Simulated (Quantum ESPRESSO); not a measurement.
# An H-terminated Ge(111) film of 4 planes: surface electronic structure, part 2 of 4

How far below the vacuum do the levels of an H-terminated Ge(111) film of 4 planes lie, and where along the normal do they sit?

Quantum ESPRESSO 7.5; DFT, PBEsol, plane waves, ultrasoft GBRV pseudopotentials, scalar-relativistic.

So far: The structure; Relaxing the atoms.

**3. Self-consistent run**

The self-consistent run comes first.

scf.in reads:

```
&control
  calculation = 'scf'
  prefix = 'pes'
  outdir = './tmp'
  pseudo_dir = './pp'
  tprnfor = .true.
/
&system
  ibrav = 0
  nat = 6
  ntyp = 2
  ecutwfc = 40.0
  ecutrho = 200.0
  occupations = 'smearing'
  nbnd = 38
  smearing = 'fd'
  degauss = 0.00147
/
&electrons
  conv_thr = 3.6e-08
  mixing_beta = 0.3
  electron_maxstep = 120
  mixing_mode = 'local-TF'
/
ATOMIC_SPECIES
H 1.0080 h_pbesol_v1.4.uspp.F.UPF
Ge 72.6300 ge_pbesol_v1.4.uspp.F.UPF
CELL_PARAMETERS angstrom
 4.000809890 0.000000000 0.000000000
 2.000404940 3.464801380 0.000000000
 0.000000000 0.000000000 21.183308150
ATOMIC_POSITIONS crystal
H 0.000000000 0.000000000 0.667858850
Ge 0.000000000 0.000000000 0.594534510
Ge 0.666666670 0.666666670 0.557828210
Ge 0.666666670 0.666666670 0.442171790
Ge 0.333333330 0.333333330 0.405465490
H 0.333333330 0.333333330 0.332141150
K_POINTS automatic
6 6 1 0 0 0
```

Launch:

```sh
OMP_NUM_THREADS=1 mpirun -n 4 pw.x -nk 4 -in scf.in > scf.out
```

What it wrote:

```text
[banner, memory and clock lines left out]
Program PWSCF v.7.5 starts

          URL

     Message from routine setup:
     using ibrav=0 with symmetry is DISCOURAGED, use correct ibrav instead

     G-vector sticks info

     bravais-lattice index     =            0
     lattice parameter (alat)  =       7.5604  a.u.
     unit-cell volume          =    1981.6030 (a.u.)^3
     number of atoms/cell      =            6
     number of atomic types    =            2
     number of electrons       =        58.00
     number of Kohn-Sham states=           38
     kinetic-energy cutoff     =      40.0000  Ry
     charge density cutoff     =     200.0000  Ry
     scf convergence threshold =      3.6E-08
     mixing beta               =       0.3000
     number of iterations used =            8  local-TF  mixing
     Exchange-correlation= SLA  PW   PSX  PSC
                           (   1   4  10   8   0   0   0)

     celldm(1)=   7.560435  celldm(2)=   0.000000  celldm(3)=   0.000000
     celldm(4)=   0.000000  celldm(5)=   0.000000  celldm(6)=   0.000000

     crystal axes: (cart. coord. in units of alat)
               a(1) = (   1.000000   0.000000   0.000000 )
               a(2) = (   0.500000   0.866025   0.000000 )
               a(3) = (   0.000000   0.000000   5.294755 )

     reciprocal axes: (cart. coord. in units 2 pi/alat)
               b(1) = (  1.000000 -0.577351  0.000000 )
               b(2) = (  0.000000  1.154701  0.000000 )
               b(3) = (  0.000000  0.000000  0.188866 )

     PseudoPot. # 1 for H  read from file:
     ./pp/h_pbesol_v1.4.uspp.F.UPF
     Pseudo is Ultrasoft, Zval =  1.0
     Generated by new atomic code, or converted to UPF format
     Using radial grid of  615 points,  2 beta functions with:
                l(1) =   0
                l(2) =   0
     Q(r) pseudized with  8 coefficients,  rinner =    0.700

     PseudoPot. # 2 for Ge read from file:
     ./pp/ge_pbesol_v1.4.uspp.F.UPF
     Pseudo is Ultrasoft + core correction, Zval = 14.0
     Generated by new atomic code, or converted to UPF format
     Using radial grid of  873 points,  6 beta functions with:
                l(1) =   0
                l(2) =   0
                l(3) =   1
                l(4) =   1
                l(5) =   2
                l(6) =   2
     Q(r) pseudized with  8 coefficients,  rinner =    1.400   1.400   1.400
                                                       1.400   1.400

     atomic species   valence    mass     pseudopotential
     H                 1.00     1.00800     H ( 1.00)
     Ge               14.00    72.63000     Ge( 1.00)

     12 Sym. Ops., with inversion, found ( 6 have fractional translation)

   Cartesian axes

     site n.     atom                  positions (alat units)
         1        H      tau(   1) = (   0.0000000   0.0000000   3.5361490  )
         2        Ge     tau(   2) = (   0.0000000   0.0000000   3.1479146  )
         3        Ge     tau(   3) = (   1.0000000   0.5773500   2.9535637  )
         4        Ge     tau(   4) = (   1.0000000   0.5773500   2.3411913  )
         5        Ge     tau(   5) = (   0.5000000   0.2886750   2.1468404  )
         6        H      tau(   6) = (   0.5000000   0.2886750   1.7586060  )

     number of k points=     7  Fermi-Dirac smearing, width (Ry)=  0.0015
                       cart. coord. in units 2pi/alat
        k(    1) = (   0.0000000   0.0000000   0.0000000), wk =   0.0555556
        k(    2) = (   0.0000000   0.1924502   0.0000000), wk =   0.3333333
        k(    3) = (   0.0000000   0.3849004   0.0000000), wk =   0.3333333
        k(    4) = (   0.0000000  -0.5773505   0.0000000), wk =   0.1666667
        k(    5) = (   0.1666667   0.2886753   0.0000000), wk =   0.3333333
        k(    6) = (   0.1666667  -0.6735756   0.0000000), wk =   0.6666667
        k(    7) = (   0.3333333  -0.5773505   0.0000000), wk =   0.1111111

     Dense  grid:    94537 G-vectors     FFT dimensions: (  36,  36, 192)

     Smooth grid:    67853 G-vectors     FFT dimensions: (  36,  36, 162)

     Initial potential from superposition of free atoms

     starting charge      57.9967, renormalised to      58.0000

     negative rho (up, down):  3.480E-04 0.000E+00
     Starting wfcs are   38 randomized atomic wfcs

     per-process dynamical memory:    81.1 Mb

     Self-consistent Calculation

     iteration #  1     ecut=    40.00 Ry     beta= 0.30
     Davidson diagonalization with overlap
     ethr =  1.00E-02,  avg # of iterations =  4.9

     Threshold (ethr) on eigenvalues was too large:
     Diagonalizing with lowered threshold

     Davidson diagonalization with overlap
     ethr =  2.73E-04,  avg # of iterations =  2.6

     negative rho (up, down):  1.558E-06 0.000E+00

     total energy              =    -855.04900308 Ry
     estimated scf accuracy    <       0.16253281 Ry

     iteration #  2     ecut=    40.00 Ry     beta= 0.30
     Davidson diagonalization with overlap
     ethr =  2.80E-04,  avg # of iterations =  1.0

     negative rho (up, down):  1.573E-07 0.000E+00

     total energy              =    -855.01210383 Ry
     estimated scf accuracy    <       0.09924741 Ry

     iteration #  3     ecut=    40.00 Ry     beta= 0.30
     Davidson diagonalization with overlap
     ethr =  1.71E-04,  avg # of iterations =  6.4

     total energy              =    -855.01814051 Ry
     estimated scf accuracy    <       0.01281263 Ry

     iteration #  4     ecut=    40.00 Ry     beta= 0.30
     Davidson diagonalization with overlap
     ethr =  2.21E-05,  avg # of iterations =  5.4

     total energy              =    -855.01761927 Ry
     estimated scf accuracy    <       0.00600947 Ry

     iteration #  5     ecut=    40.00 Ry     beta= 0.30
     Davidson diagonalization with overlap
     ethr =  1.04E-05,  avg # of iterations =  5.0

     total energy              =    -855.01695882 Ry
     estimated scf accuracy    <       0.00481599 Ry

     iteration #  6     ecut=    40.00 Ry     beta= 0.30
     Davidson diagonalization with overlap
     ethr =  8.30E-06,  avg # of iterations =  5.9

     total energy              =    -855.01730436 Ry
     estimated scf accuracy    <       0.00097706 Ry

     iteration #  7     ecut=    40.00 Ry     beta= 0.30
     Davidson diagonalization with overlap
     ethr =  1.68E-06,  avg # of iterations =  2.0

     negative rho (up, down):  5.235E-03 0.000E+00

     total energy              =    -855.01716056 Ry
     estimated scf accuracy    <       0.00076203 Ry

     iteration #  8     ecut=    40.00 Ry     beta= 0.30
     Davidson diagonalization with overlap
     ethr =  1.31E-06,  avg # of iterations =  7.0

     negative rho (up, down):  4.045E-03 0.000E+00

     total energy              =    -855.01722780 Ry
     estimated scf accuracy    <       0.00029769 Ry

     iteration #  9     ecut=    40.00 Ry     beta= 0.30
     Davidson diagonalization with overlap
     ethr =  5.13E-07,  avg # of iterations =  1.0

     negative rho (up, down):  9.779E-04 0.000E+00

     total energy              =    -855.01720189 Ry
     estimated scf accuracy    <       0.00018052 Ry

     iteration # 10     ecut=    40.00 Ry     beta= 0.30
     Davidson diagonalization with overlap
     ethr =  3.11E-07,  avg # of iterations =  5.4

     negative rho (up, down):  2.913E-04 0.000E+00

     total energy              =    -855.01721209 Ry
     estimated scf accuracy    <       0.00001482 Ry

     iteration # 11     ecut=    40.00 Ry     beta= 0.30
     Davidson diagonalization with overlap
     ethr =  2.55E-08,  avg # of iterations =  6.1

     negative rho (up, down):  1.942E-04 0.000E+00

     total energy              =    -855.01721473 Ry
     estimated scf accuracy    <       0.00000101 Ry

     iteration # 12     ecut=    40.00 Ry     beta= 0.30
     Davidson diagonalization with overlap
     ethr =  1.74E-09,  avg # of iterations =  2.3

     negative rho (up, down):  1.309E-04 0.000E+00

     total energy              =    -855.01721521 Ry
     estimated scf accuracy    <       0.00000008 Ry

     iteration # 13     ecut=    40.00 Ry     beta= 0.30
     Davidson diagonalization with overlap
     ethr =  1.36E-10,  avg # of iterations =  2.1

     negative rho (up, down):  1.393E-04 0.000E+00

     End of self-consistent calculation

          k = 0.0000 0.0000 0.0000 (  8499 PWs)   bands (ev):

   -24.9657 -24.9657 -24.9513 -24.9513 -24.9416 -24.8929 -24.8929 -24.8734
   -24.8734 -24.8305 -24.8260 -24.7210 -24.7210 -24.7096 -24.6918 -24.6918
   -24.6779 -24.6779 -24.6634 -24.6634 -12.6455 -11.6634  -7.4016  -5.4594
    -2.1807  -1.2949  -1.2949  -0.5745  -0.5745   0.1423   0.4878   2.6119
     2.9372   2.9372   3.3613   3.5159   3.5159   4.0127

          k = 0.0000 0.1925 0.0000 (  8497 PWs)   bands (ev):

   -24.9778 -24.9734 -24.9603 -24.9550 -24.9397 -24.8806 -24.8804 -24.8612
   -24.8534 -24.8299 -24.8186 -24.7465 -24.7353 -24.7174 -24.7058 -24.6985
   -24.6704 -24.6688 -24.6531 -24.6503 -12.3471 -11.3703  -7.4173  -5.5719
    -3.3992  -2.6513  -2.1407  -1.8711  -1.0556   1.5087   1.5196   2.6611
     3.2458   3.6009   3.6737   3.9579   4.2117   4.6692

          k = 0.0000 0.3849 0.0000 (  8471 PWs)   bands (ev):

   -24.9862 -24.9813 -24.9731 -24.9492 -24.9449 -24.8790 -24.8628 -24.8603
   -24.8307 -24.8218 -24.7807 -24.7640 -24.7538 -24.7322 -24.7273 -24.6986
   -24.6807 -24.6552 -24.6446 -24.6380 -11.5012 -10.5599  -7.9934  -6.6221
    -4.6736  -3.9021  -2.6317  -2.4726  -1.7746   0.9330   1.1672   2.4326
     3.4639   4.1702   4.5678   4.9054   5.3429   5.9539

          k = 0.0000-0.5774 0.0000 (  8462 PWs)   bands (ev):

   -24.9859 -24.9826 -24.9784 -24.9514 -24.9302 -24.9032 -24.8642 -24.8526
   -24.8350 -24.8069 -24.7628 -24.7605 -24.7495 -24.7373 -24.7251 -24.7099
   -24.6949 -24.6492 -24.6432 -24.6354 -10.6461  -9.9424  -8.7703  -7.7880
    -4.6681  -4.1197  -2.9234  -2.7380  -2.0597   0.8161   0.9786   1.8405
     3.4021   4.5381   4.6741   5.0451   6.2961   6.5199

          k = 0.1667 0.2887 0.0000 (  8487 PWs)   bands (ev):

[...]
2.9383   3.8584   4.0439   4.5176   4.7588   5.0253

          k = 0.1667-0.6736 0.0000 (  8440 PWs)   bands (ev):

   -24.9962 -24.9918 -24.9841 -24.9407 -24.9278 -24.8838 -24.8484 -24.8433
   -24.8280 -24.8078 -24.7805 -24.7716 -24.7536 -24.7494 -24.7336 -24.7131
   -24.6993 -24.6383 -24.6355 -24.6312 -10.7575  -9.9102  -8.6857  -7.4702
    -4.6754  -3.9888  -3.7919  -3.0828  -2.5498   2.0466   2.3237   2.7011
     3.3891   3.9592   4.6749   5.3653   5.9028   6.2033

          k = 0.3333-0.5774 0.0000 (  8472 PWs)   bands (ev):

   -25.0043 -25.0043 -24.9846 -24.9291 -24.9291 -24.8711 -24.8284 -24.8284
   -24.8015 -24.7970 -24.7970 -24.7928 -24.7697 -24.7697 -24.7427 -24.7113
   -24.7113 -24.6340 -24.6242 -24.6242  -9.9663  -9.3981  -9.3981  -7.9802
    -4.6603  -4.6603  -3.7249  -3.7249  -2.8021   2.4690   2.5854   2.5854
     5.0038   5.0038   5.5561   5.8379   5.8379   6.1515

     the Fermi energy is    -0.2089 ev

!    total energy              =    -855.01721520 Ry
     estimated scf accuracy    <       0.00000003 Ry
     smearing contrib. (-TS)   =      -0.00000000 Ry
     internal energy E=F+TS    =    -855.01721520 Ry

     The total energy is F=E-TS. E is the sum of the following terms:
     one-electron contribution =   -3396.83991832 Ry
     hartree contribution      =    1732.75623925 Ry
     xc contribution           =    -231.85868736 Ry
     ewald contribution        =    1040.92515123 Ry

     convergence has been achieved in  13 iterations

     negative rho (up, down):  1.393E-04 0.000E+00

     Forces acting on atoms (cartesian axes, Ry/au):

     atom    1 type  1   force =     0.00000000   -0.00000000   -0.00048766
     atom    2 type  2   force =    -0.00000000    0.00000000    0.00122872
     atom    3 type  2   force =     0.00000000   -0.00000000   -0.00510879
     atom    4 type  2   force =     0.00000000   -0.00000000    0.00510879
     atom    5 type  2   force =     0.00000000    0.00000000   -0.00122872
     atom    6 type  1   force =    -0.00000000    0.00000000    0.00048766

     Total force =     0.007463     Total SCF correction =     0.000531

     XML data file, charge density, pseudopotentials, collected wavefunctions

                                        0.00s GPU  (     143 calls)
```

It took 24 s on 4 MPI ranks of Intel Xeon Platinum 8488C (Sapphire Rapids), shared host; 97 s of CPU time.

Numbers from this step:

```yaml
free_energy: -11633.1018 eV
fermi_energy: -0.2089 eV
```

**4. Planar potential and vacuum level**

pp.x writes the bare plus Hartree potential and average.x takes its planar mean, whose flat part in the vacuum is the vacuum level.

pp.in reads:

```
&inputpp
  prefix = 'pes'
  outdir = './tmp'
  filplot = 'v.dat'
  plot_num = 11
/
```

average.in reads:

```
1
v.dat
1.0
400
3
3.779
```

Launch:

```sh
OMP_NUM_THREADS=1 pp.x -in pp.in > pp.out
OMP_NUM_THREADS=1 average.x < average.in > average.out
```

What it wrote:

```text
[banner, memory and clock lines left out]
Program POST-PROC v.7.5 starts

          URL

     ./tmp/pes.save/

     IMPORTANT: XC functional enforced from input :
     Exchange-correlation= PBESOL
                           (   1   4  10   8   0   0   0)
     Any further DFT definition will be discarded
     Please, verify this is what you really want

     G-vector sticks info

     negative rho (up, down):  1.393E-04 0.000E+00

     Calling punch_plot, plot_num =  11
     Writing data to file  v.dat
     Message from routine chdens:
     namelist plot not found or invalid, exiting
```

The job ended after 3.6 s (1 MPI rank).

Numbers from this step:

```yaml
ionisation_potential_upper_face: 4.562 eV
upper_vacuum_level_less_the_lowest_empty_level_kohn_sham_affinity: 3.845 eV
ionisation_potential_lower_face: 4.562 eV
```

From the valence-band maximum. Table of planar mean, electrostatic potential by z:

```
z (Å)  planar mean, electrostatic potential (eV)
  0.0                                       4.56
  0.5                                       4.56
  1.0                                       4.56
  1.5                                       4.56
  2.0                                       4.56
  2.5                                       4.56
  3.0                                       4.56
  3.5                                       4.56
  4.0                                       4.56
  4.5                                       4.56
  5.0                                       4.56
  5.5                                       4.53
  6.0                                       4.44
  6.5                                       4.00
  7.0                                       2.68
  7.5                                       2.44
  8.0                                      -2.05
  8.5                                      -7.13
  9.0                                      -10.4
  9.5                                      -6.73
 10.0                                      -1.53
 10.5                                       2.23
 11.0                                      0.539
 11.5                                      -5.18
 12.0                                      -9.49
 12.5                                      -8.76
 13.0                                      -4.30
 13.5                                       1.49
 14.0                                       2.61
 14.5                                       3.56
 15.0                                       4.35
 15.5                                       4.51
 16.0                                       4.55
 16.5                                       4.56
 17.0                                       4.56
 17.5                                       4.56
 18.0                                       4.56
 18.5                                       4.56
 19.0                                       4.56
 19.5                                       4.56
 20.0                                       4.56
 20.5                                       4.56
 21.0                                       4.56
```

(Continued in part 3 of 4.)

[Logs are printed without paths, hosts, clocks, repeated set-up lines and the standing remarks that a program may print on its own settings, such as how far it seeks lower states.]

[Hosts, paths, dates, database ids (printed as entryN), source tags and the programs' standing remarks are cut or masked in the printed files.]

[Maps of the electrostatic potential energy from the unnamed code leave out the sawtooth potential of an applied field or a dipole correction, so their vacuum need not be flat; work functions include it.]
